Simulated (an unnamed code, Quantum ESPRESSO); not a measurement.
# Work-function anisotropy of Ag, part 3 of 6

Aim: the work function of the low-index faces of Ag, their order, and how far the functional matters.

Quantum ESPRESSO 7.5; plane-wave DFT, PBE, GBRV ultrasoft pseudopotentials; geometry and cross-check by the unnamed code with PAW datasets.

So far. Step 2 (Relaxation with the unnamed code of (111)): The relaxation lowers the energy by 3 meV an atom. Held were the atoms numbered 3; the forces quoted are those on the free ones. Step 6 (Potential by pp.x of (111)): On (111) the work function under PBEsol lies +0.14 eV from PBE's.

## 7. Geometry from the unnamed code of (100)

Level of this step: plane-wave DFT, PBE, unnamed-code PAW (unnamed code).

Contents of input.yaml:

```yaml
crystal:
  lattice:
    - [2.8920667351, 0.0, 0.0]
    - [0.0, 2.8920667351, 0.0]
    - [0.0, 0.0, 24.18]
  atoms:
    - { symbol: Ag, position: [0.0, 0.0, 0.3308519438] }
    - { symbol: Ag, position: [0.5, 0.5, 0.4154259719] }
    - { symbol: Ag, position: [0.0, 0.0, 0.5] }
    - { symbol: Ag, position: [0.5, 0.5, 0.5845740281] }
    - { symbol: Ag, position: [0.0, 0.0, 0.6691480562] }
kpoints:
  mp_grid: { grid: [10, 10, 1] }
hamiltonian:
  xc: pbe
scf:
  occupations: { method: fermi_dirac, width: 0.1 }
  convergence: { dr2_threshold: 1.0e-08 }
efield:
  axis: 3
  dipole_correction: true
  ramp_position: 0.97
  ramp_width: 0.04
relax:
  f_tol: 0.01
  constraints: [{ sites: [2] }]
output:
  write_potential: true
  write_density: true
  volumetric_format: npy
```

Run with:

```
dft run input.yaml --threads 4 --pin off --max-ram 8192MiB --backend cpu --events-out ev --progress --plain --runs-dir out
```

Numbers of over 12 decimals in the logs are rounded to 6 here.

What it wrote:

```text
[...]
Crystal: 5 atoms, lattice volume = 202.243 Å³
Basis set: ecut = 420 eV, 3917 PW (Γ), exchange–correlation on 40×40×324 points (8 copies of the dense FFT grid, shifted against one another)
Bands: 57, of which v1, the nominal top of the filled ones, is band 48 counted from 1 (47 counted from 0)
Symmetry: 8 space group operations
k-points: 21 of 100
[...]
SCF iter   1: F=—  HF=-37951.881295 eV  |F-HF|=—  |Δ(HF+E_count)|=         —  Δρ=1.05e-3  dr2=6.58e-3  ethr=1.77e-3  p=0.000 e·Å  D=1.27e-4 V/Å  ΔV_dip=-0.00 eV  dr2_dipole=2.25e-6  V_vac-E_F(+/−)=4.12/4.12 eV  ⟨swp⟩=7.5  Hψ=4880  notcnv=0  defer=21
[...]
SCF iter   8: F=-37951.885896 eV  HF=-37951.885896 eV  |F-HF|=7.64e-10  |Δ(HF+E_count)|=   3.16e-9  Δρ=5.78e-7  dr2=9.56e-10  ethr=1.05e-11  p=0.000 e·Å  D=6.21e-7 V/Å  ΔV_dip=-0.00 eV  dr2_dipole=2.13e-12  V_vac-E_F(+/−)=4.16/4.16 eV  ⟨swp⟩=8.0  Hψ=6987  notcnv=0
SCF 1 converged in 8 iterations: F = -37951.885896 eV  dr2 = 9.56e-10
[...]
relax step   1: F+E_penalty+E_count = -37951.88589559 eV  Δ(F+E_penalty+E_count) = +0.000e0 eV  max|allowed force component| = 1.294e-1 eV/Å  Δτ_max = 0.0000 Å  (8 SCF iters, accepted)
[...]
SCF iter   8: F=-37951.896542 eV  HF=-37951.896542 eV  |F-HF|=1.44e-8  |Δ(HF+E_count)|=   3.74e-8  Δρ=1.80e-6  dr2=4.59e-9  ethr=1.05e-11  p=0.000 e·Å  D=1.21e-7 V/Å  ΔV_dip=-0.00 eV  dr2_dipole=4.19e-13  V_vac-E_F(+/−)=4.17/4.17 eV  ⟨swp⟩=7.2  Hψ=7947  notcnv=0
SCF 2 converged in 8 iterations: F = -37951.896542 eV  dr2 = 4.59e-9
relax step   2: F+E_penalty+E_count = -37951.89654204 eV  Δ(F+E_penalty+E_count) = -1.065e-2 eV  max|allowed force component| = 1.036e-1 eV/Å  Δτ_max = 0.1528 Å  (8 SCF iters, accepted)
SCF iter   1: F=—  HF=-37951.905726 eV  |F-HF|=—  |Δ(HF+E_count)|=         —  Δρ=2.00e-3  dr2=8.28e-3  ethr=8.44e-5  p=0.000 e·Å  D=1.31e-6 V/Å  ΔV_dip=-0.00 eV  dr2_dipole=1.54e-10  V_vac-E_F(+/−)=4.16/4.16 eV  ⟨swp⟩=4.7  Hψ=3069  notcnv=0  defer=48
[...]
SCF iter   8: F=-37951.902979 eV  HF=-37951.902979 eV  |F-HF|=4.52e-9  |Δ(HF+E_count)|=   1.28e-8  Δρ=1.01e-6  dr2=1.57e-9  ethr=1.05e-11  p=0.000 e·Å  D=6.28e-7 V/Å  ΔV_dip=-0.00 eV  dr2_dipole=4.07e-14  V_vac-E_F(+/−)=4.17/4.17 eV  ⟨swp⟩=8.7  Hψ=7223  notcnv=0
SCF 3 converged in 8 iterations: F = -37951.902979 eV  dr2 = 1.57e-9
relax step   3: F+E_penalty+E_count = -37951.90297868 eV  Δ(F+E_penalty+E_count) = -6.437e-3 eV  max|allowed force component| = 4.921e-3 eV/Å  Δτ_max = 0.0586 Å  (8 SCF iters, accepted)
NSCF: frozen V_eff on 21 k-points
[...]
SCF converged after 8 iterations
Free energy (F): -37951.902979 eV
[...]
Internal energy: -37951.846644 eV  (E = F + TS)
E sigma→0 (E₀):  -37951.874811 eV
Entropy (-TS):   -0.056335 eV (-11.267 meV/atom)
Fermi energy:    4.960894 eV
Dipole field:    D = 0.000000 V/Å  (p = 0.000000 e·Å, saw-weighted, corrected)
Work function:   Φ+ = 4.1678 eV   Φ− = 4.1678 eV
[...]
--- Forces (eV/Å), atoms counted from 1 ---
  atom   1  Ag     0.00000000     0.00000000    -0.00492118
  atom   2  Ag     0.00000000     0.00000000    -0.00006127
  atom   3  Ag     0.00000000     0.00000000    -0.00000015
  atom   4  Ag    -0.00000000     0.00000000     0.00006123
  atom   5  Ag     0.00000000     0.00000000     0.00492141
  max |Σ_I F_I| component: 4.11e-8 eV/Å
--- Band table (eV; the first three rows and the last of 21) ---
  k-point 0: bands = [... 44 lower, 1.8869, 1.9369, 2.0362, 2.0362, 2.9158, 4.9780, 6.1338, 8.8684, ... 5 higher]
  k-point 1: bands = [... 44 lower, 1.8263, 1.8627, 1.8983, 2.0489, 3.2954, 5.2893, 6.5427, 9.0441, ... 5 higher]
  k-point 2: bands = [... 44 lower, 1.7489, 1.9452, 2.0072, 2.3022, 4.0386, 6.0693, 7.5523, 9.5684, ... 5 higher]
  k-point 20: bands = [... 44 lower, 2.3957, 7.2167, 7.2167, 8.5921, 8.5921, 10.4751, 10.4751, 11.6626, ... 5 higher]
--- Relaxed structure (3 steps of the walk, 3 accepted, 0 SCFs on fresh bases) ---
  F+E_penalty+E_count = -37951.90297868 eV   max|allowed force component| = 4.921e-3 eV/Å
  atoms:
    - { symbol: Ag, position: [0, 0.0, 0.326953] }
    - { symbol: Ag, position: [0.5, 0.5, 0.412649] }
    - { symbol: Ag, position: [0.0, 0.0, 0.5] }
    - { symbol: Ag, position: [0.5, 0.5, 0.587351] }
    - { symbol: Ag, position: [0, 0.0, 0.673047] }
```

Elapsed: 16 s, on 4 threads of Arm Neoverse V2, shared host; peak memory 0.6 GiB.

Step by step:

```csv
step,energy less that of the first step (eV),largest force component (eV/Å)
1,0.0000,0.1294
2,-0.0106,0.1036
3,-0.0171,0.0049
```

Forces are held to the 8 operations that the run works with; a distortion that breaks them can't arise in this run.

The atoms that moved most (Å):

```csv
atom,dx,dy,dz,length
Ag1,0.000,0.000,-0.094,0.094
Ag5,0.000,0.000,0.094,0.094
Ag2,0.000,0.000,-0.067,0.067
Ag4,0.000,0.000,0.067,0.067
```

Final coordinates:

```xyz
5
Lattice="2.8921 0.0000 0.0000 0.0000 2.8921 0.0000 0.0000 0.0000 24.1800" Properties=species:S:1:pos:R:3
Ag    0.0000    0.0000    7.9057
Ag    1.4460    1.4460    9.9779
Ag    0.0000    0.0000   12.0900
Ag    1.4460    1.4460   14.2021
Ag    0.0000    0.0000   16.2743
```

The relaxation lowers the energy by 3 meV an atom. Held were the atoms numbered 3; the forces quoted are those on the free ones.

Numbers from this step:

- free energy: -37951.9030 eV
- energy at zero smearing: -37951.8748 eV
- smearing term TS: 0.05633 eV
- Fermi energy: 4.961 eV
- symmetry operations: 8
- work function of the upper face: 4.168 eV
- work function of the lower face: 4.168 eV
- dipole along the normal: 4.01e-7 e·Å

## 8. Self-consistent run of (100), PBE

Level of this step: plane-wave DFT, PBE, GBRV ultrasoft pseudopotentials (Quantum ESPRESSO 7.5).

Contents of 100.pbe.in:

```
&control
  prefix = '100.pbe'
  outdir = './out'
  pseudo_dir = './pseudo'
  calculation = 'scf'
  tprnfor = .true.
/
&system
  ibrav = 0
  nat = 5
  ntyp = 1
  ecutwfc = 40
  ecutrho = 200
  occupations = 'smearing'
  smearing = 'mv'
  degauss = 0.02
/
&electrons
  conv_thr = 1e-07
  mixing_beta = 0.4
  electron_maxstep = 120
  mixing_mode = 'local-TF'
/
ATOMIC_SPECIES
  Ag  107.8682  ag_pbe_v1.4.uspp.F.UPF
CELL_PARAMETERS angstrom
  2.89206673510000 0.00000000000000 0.00000000000000
  0.00000000000000 2.89206673510000 0.00000000000000
  0.00000000000000 0.00000000000000 24.18000000000000
ATOMIC_POSITIONS crystal
  Ag  0.000000000000 0.000000000000 0.326952802829
  Ag  0.500000000000 0.500000000000 0.412649195970
  Ag  0.000000000000 0.000000000000 0.500000000000
  Ag  0.500000000000 0.500000000000 0.587350801485
  Ag  0.000000000000 0.000000000000 0.673047192128
K_POINTS automatic
  10 10 1 0 0 0
```

Run with:

```
OMP_NUM_THREADS=1 mpirun -n 4 pw.x -nk 4 -in 100.pbe.in > 100.pbe.out
```

What it wrote:

```text
[banner, memory and clock lines left out]
Program PWSCF v.7.5 starts
[citation notice left out]

[...]
Message from routine setup:
[...]
bravais-lattice index     =            0
     lattice parameter (alat)  =       5.4652  a.u.
     unit-cell volume          =    1364.8016 (a.u.)^3
     number of atoms/cell      =            5
     number of atomic types    =            1
     number of electrons       =        95.00
     number of Kohn-Sham states=           58
     kinetic-energy cutoff     =      40.0000  Ry
     charge density cutoff     =     200.0000  Ry
     scf convergence threshold =      1.0E-07
     mixing beta               =       0.4000
     number of iterations used =            8  local-TF  mixing
     Exchange-correlation=  SLA  PW   PBX  PBC
                           (   1   4   3   4   0   0   0)

[...]
PseudoPot. # 1 for Ag read from file:
     ./pseudo/ag_pbe_v1.4.uspp.F.UPF
     Pseudo is Ultrasoft + core correction, Zval = 19.0
     Generated by new atomic code, or converted to UPF format
     Using radial grid of  887 points,  6 beta functions with:
                l(1) =   0
                l(2) =   0
                l(3) =   1
                l(4) =   1
                l(5) =   2
                l(6) =   2
     Q(r) pseudized with  6 coefficients,  rinner =    1.300   1.300   1.300
                                                       1.300   1.300

     atomic species   valence    mass     pseudopotential
     Ag               19.00   107.86820     Ag( 1.00)

     16 Sym. Ops., with inversion, found

[...]
number of k points=    21  Marzari-Vanderbilt smearing, width (Ry)=  0.0200
[...]
Dense  grid:    65341 G-vectors     FFT dimensions: (  25,  25, 216)

     Smooth grid:    46535 G-vectors     FFT dimensions: (  24,  24, 192)

     Initial potential from superposition of free atoms

     starting charge      92.4998, renormalised to      95.0000

     negative rho (up, down):  3.313E-03 0.000E+00
     Starting wfcs are   65 randomized atomic wfcs

     Self-consistent Calculation

     iteration #  1     ecut=    40.00 Ry     beta= 0.40
     Davidson diagonalization with overlap
     ethr =  1.00E-02,  avg # of iterations =  6.2

     negative rho (up, down):  3.432E-02 0.000E+00

     total energy              =   -1478.04427165 Ry
     estimated scf accuracy    <       7.87329305 Ry

     iteration #  2     ecut=    40.00 Ry     beta= 0.40
[...]
negative rho (up, down):  5.228E-02 0.000E+00

[...]
total energy              =   -1477.80371083 Ry
     estimated scf accuracy    <       1.63592399 Ry

     iteration #  3     ecut=    40.00 Ry     beta= 0.40
[...]
negative rho (up, down):  5.021E-02 0.000E+00

[...]
total energy              =   -1478.04756220 Ry
     estimated scf accuracy    <       0.02829914 Ry

     iteration #  4     ecut=    40.00 Ry     beta= 0.40
[...]
negative rho (up, down):  4.224E-02 0.000E+00

[...]
total energy              =   -1478.04499878 Ry
     estimated scf accuracy    <       0.01384549 Ry

     iteration #  5     ecut=    40.00 Ry     beta= 0.40
[...]
negative rho (up, down):  4.117E-02 0.000E+00

[...]
total energy              =   -1478.04547430 Ry
     estimated scf accuracy    <       0.00521975 Ry

     iteration #  6     ecut=    40.00 Ry     beta= 0.40
[...]
negative rho (up, down):  3.083E-02 0.000E+00

[...]
total energy              =   -1478.04393017 Ry
     estimated scf accuracy    <       0.00503987 Ry

[...]
iteration # 11     ecut=    40.00 Ry     beta= 0.40
[...]
negative rho (up, down):  2.411E-03 0.000E+00

[...]
total energy              =   -1478.04155011 Ry
     estimated scf accuracy    <       0.00000671 Ry

     iteration # 12     ecut=    40.00 Ry     beta= 0.40
[...]
negative rho (up, down):  2.674E-03 0.000E+00

[...]
total energy              =   -1478.04154991 Ry
     estimated scf accuracy    <       0.00000407 Ry

     iteration # 13     ecut=    40.00 Ry     beta= 0.40
[...]
negative rho (up, down):  2.708E-03 0.000E+00

[...]
total energy              =   -1478.04155022 Ry
     estimated scf accuracy    <       0.00000024 Ry

     iteration # 14     ecut=    40.00 Ry     beta= 0.40
[...]
negative rho (up, down):  2.683E-03 0.000E+00

[...]
End of self-consistent calculation

          k = 0.0000 0.0000 0.0000 (  5907 PWs)   bands (ev):

   -87.0511 -87.0506 -86.9806 -86.8012 -86.8012 -50.5486 -50.5261 -50.4873
   -50.4873 -50.4838 -50.4838 -50.4362 -50.4047 -50.4047 -50.2657 -50.2652
   -50.2427 -50.2427 -50.2426 -50.2426  -2.3486  -1.5487  -1.2195  -1.1232
    -0.8828  -0.8655  -0.6915  -0.4594  -0.1354   0.0508   0.3957   0.3957
     0.7188   0.7188   0.9083   1.0279   1.2584   1.2584   1.2838   1.3363
     1.4640   1.7225   1.7405   1.7405   1.8890   1.9442   2.0462   2.0462
     2.9205   4.9717   6.1270   8.2739   8.8747   9.6109  11.0942  12.0030
    14.0182  14.4160

          k = 0.0000 0.1000 0.0000 (  5891 PWs)   bands (ev):

   -87.0505 -87.0500 -86.9801 -86.8007 -86.8007 -50.5465 -50.5266 -50.4951
   -50.4938 -50.4863 -50.4830 -50.4351 -50.4119 -50.4043 -50.2650 -50.2648
   -50.2504 -50.2503 -50.2421 -50.2420  -2.1517  -1.3868  -1.1304  -1.0075
    -0.8349  -0.7115  -0.6042  -0.3402  -0.0672   0.1248   0.3449   0.4288
     0.5372   0.7046   0.8416   1.0689   1.1263   1.2036   1.2195   1.2878
     1.5224   1.5364   1.7300   1.8031   1.8282   1.8674   1.9091   2.0582
     3.3000   5.2829   6.5337   8.4529   9.0692   9.7769  11.2786  12.1251
    14.1343  14.5688

[...]
the Fermi energy is     4.9874 ev

!    total energy              =   -1478.04155023 Ry
     estimated scf accuracy    <       0.00000006 Ry
     smearing contrib. (-TS)   =      -0.00103189 Ry
     internal energy E=F+TS    =   -1478.04051833 Ry

     The total energy is F=E-TS. E is the sum of the following terms:
     one-electron contribution =  -10129.30075201 Ry
     hartree contribution      =    5070.41814967 Ry
     xc contribution           =    -144.81054179 Ry
     ewald contribution        =    3725.65262579 Ry

     convergence has been achieved in  14 iterations

     negative rho (up, down):  2.683E-03 0.000E+00

     Forces acting on atoms (cartesian axes, Ry/au):

     atom    1 type  1   force =     0.00000000    0.00000000   -0.00057322
     atom    2 type  1   force =     0.00000000    0.00000000    0.00002572
     atom    3 type  1   force =     0.00000000    0.00000000    0.00000000
     atom    4 type  1   force =     0.00000000    0.00000000   -0.00002572
     atom    5 type  1   force =     0.00000000    0.00000000    0.00057322

     Total force =     0.000811     Total SCF correction =     0.001911
     SCF correction compared to forces is large: reduce conv_thr to get better values

[...]
```

This step gave:

| Item | Value |
| --- | --- |
| free energy | -20109.7798 eV |
| Fermi energy | 4.987 eV |

## 9. Potential by pp.x of (100)

Contents of 100.pbe.pot.in:

```
&inputpp
  prefix = '100.pbe'
  outdir = './out'
  filplot = '100.pbe.pot.dat'
  plot_num = 11
/
```

Run with:

```
OMP_NUM_THREADS=1 mpirun -n 4 pp.x -in 100.pbe.pot.in > 100.pbe.pot.out
```

What it wrote:

```text
[banner, memory and clock lines left out]
Program POST-PROC v.7.5 starts
[citation notice left out]

[...]
./out/100.pbe.save/

[...]
negative rho (up, down):  2.683E-03 0.000E+00

     Calling punch_plot, plot_num =  11
     Writing data to file  100.pbe.pot.dat
     Message from routine chdens:
     namelist plot not found or invalid, exiting
```

This step gave:

```
work function of the upper face                                       : 4.145 eV
slope of the potential above                                          : 3.05e-4 eV/Å
upper vacuum line continued to the top atoms, over the Fermi level    : 4.144 eV
work function of the lower face                                       : 4.145 eV
slope of the potential below                                          : -2.45e-4 eV/Å
lower vacuum line continued to the bottom atoms, over the Fermi level : 4.144 eV
```

The potential energy, planar mean oscillates, so the rows of the table below give means over windows of 2.13 Å about each position, cut where the curve ends. Its maxima inside the range that stand out by 2 % of the span (Å: eV): 9.0: -0.651, 11.1: -0.389, 13.1: -0.389, 15.2: -0.651. Its minima: 7.9: -19.0, 10.0: -19.3, 12.1: -19.2, 14.2: -19.3, 16.2: -19.0.

Electrostatic potential energy of an electron; zero at the Fermi level. The potential energy, planar mean by z; means over each step:

```csv
z (Å),"potential energy, planar mean (eV)"
1.06,4.15
3.19,4.14
5.32,4.00
7.46,-7.22
9.58,-8.66
11.71,-8.44
13.84,-8.51
15.97,-8.47
18.11,3.12
20.23,4.14
22.36,4.15
```

## 10. Self-consistent run of (100), PBEsol

Level of this step: plane-wave DFT, PBEsol, GBRV ultrasoft pseudopotentials (Quantum ESPRESSO 7.5).

100.pbesol.in is the input of step 8 with these lines changed:

```diff
@@ -1,3 +1,3 @@
 &control
-  prefix = '100.pbe'
+  prefix = '100.pbesol'
   outdir = './out'
@@ -24,3 +24,3 @@
 ATOMIC_SPECIES
-  Ag  107.8682  ag_pbe_v1.4.uspp.F.UPF
+  Ag  107.8682  ag_pbesol_v1.4.uspp.F.UPF
 CELL_PARAMETERS angstrom
```

Run with:

```
OMP_NUM_THREADS=1 mpirun -n 4 pw.x -nk 4 -in 100.pbesol.in > 100.pbesol.out
```

What it wrote:

```text
[banner, memory and clock lines left out]
Program PWSCF v.7.5 starts
[...]
Message from routine setup:
[...]
number of electrons       =        95.00
     number of Kohn-Sham states=           58
     kinetic-energy cutoff     =      40.0000  Ry
     charge density cutoff     =     200.0000  Ry
[...]
number of k points=    21  Marzari-Vanderbilt smearing, width (Ry)=  0.0200
[...]
Dense  grid:    65341 G-vectors     FFT dimensions: (  25,  25, 216)
[...]
negative rho (up, down):  3.309E-03 0.000E+00
     Starting wfcs are   65 randomized atomic wfcs
[...]
negative rho (up, down):  3.402E-02 0.000E+00
[...]
estimated scf accuracy    <       8.16432718 Ry
[...]
negative rho (up, down):  5.277E-02 0.000E+00
[...]
estimated scf accuracy    <       1.64352097 Ry
[...]
negative rho (up, down):  5.143E-02 0.000E+00
[...]
estimated scf accuracy    <       0.02772649 Ry
[...]
negative rho (up, down):  4.477E-02 0.000E+00
[...]
estimated scf accuracy    <       0.01438463 Ry
[...]
negative rho (up, down):  4.284E-02 0.000E+00
[...]
estimated scf accuracy    <       0.00617106 Ry
[...]
negative rho (up, down):  3.054E-02 0.000E+00
[...]
estimated scf accuracy    <       0.00567143 Ry
[...]
negative rho (up, down):  1.786E-02 0.000E+00
[...]
estimated scf accuracy    <       0.00268539 Ry
[...]
negative rho (up, down):  3.947E-03 0.000E+00
[...]
estimated scf accuracy    <       0.00069243 Ry
[...]
negative rho (up, down):  3.866E-03 0.000E+00
[...]
estimated scf accuracy    <       0.00019631 Ry
[...]
negative rho (up, down):  2.721E-03 0.000E+00
[...]
estimated scf accuracy    <       0.00004270 Ry
[...]
negative rho (up, down):  2.604E-03 0.000E+00
[...]
estimated scf accuracy    <       0.00001272 Ry
[...]
negative rho (up, down):  2.697E-03 0.000E+00
[...]
estimated scf accuracy    <       0.00000336 Ry
[...]
negative rho (up, down):  2.725E-03 0.000E+00
[...]
estimated scf accuracy    <       0.00000023 Ry
[...]
negative rho (up, down):  2.707E-03 0.000E+00
[...]
the Fermi energy is     4.8213 ev
!    total energy              =   -1477.65496668 Ry
     estimated scf accuracy    <       0.00000005 Ry
     smearing contrib. (-TS)   =      -0.00107657 Ry
     internal energy E=F+TS    =   -1477.65389011 Ry
[...]
one-electron contribution =  -10129.81923391 Ry
     hartree contribution      =    5069.81276769 Ry
     xc contribution           =    -143.30004968 Ry
     ewald contribution        =    3725.65262579 Ry
     convergence has been achieved in  14 iterations
     negative rho (up, down):  2.707E-03 0.000E+00
[...]
Total force =     0.019572     Total SCF correction =     0.001480
[...]
```

Numbers from this step:

* free energy: -20104.5200 eV
* Fermi energy: 4.821 eV

## 11. Electrostatic potential of (100)

Contents of 100.pbesol.pot.in:

```
&inputpp
  prefix = '100.pbesol'
  outdir = './out'
  filplot = '100.pbesol.pot.dat'
  plot_num = 11
/
```

Run with:

```
OMP_NUM_THREADS=1 mpirun -n 4 pp.x -in 100.pbesol.pot.in > 100.pbesol.pot.out
```

This step gave:

| Property | Result |
| --- | --- |
| work function of the upper face | 4.271 eV |
| slope of the potential above | 2.60e-4 eV/Å |
| upper vacuum line continued to the top atoms, over the Fermi level | 4.270 eV |
| work function of the lower face | 4.271 eV |
| slope of the potential below | -2.09e-4 eV/Å |
| lower vacuum line continued to the bottom atoms, over the Fermi level | 4.270 eV |

On (100) the work function under PBEsol lies +0.13 eV from PBE's.

[end of part 3 of 6]

[Logs are printed without paths, hosts, clocks, repeated set-up lines and the standing remarks that a program may print on its own settings, such as how far it seeks lower states.]

[Hosts, paths, dates, database ids (printed as entryN), source tags and the programs' standing remarks are cut or masked in the printed files.]

[Maps of the electrostatic potential energy from the unnamed code leave out the sawtooth potential of an applied field or a dipole correction, so their vacuum need not be flat; planar profiles and work functions include it.]
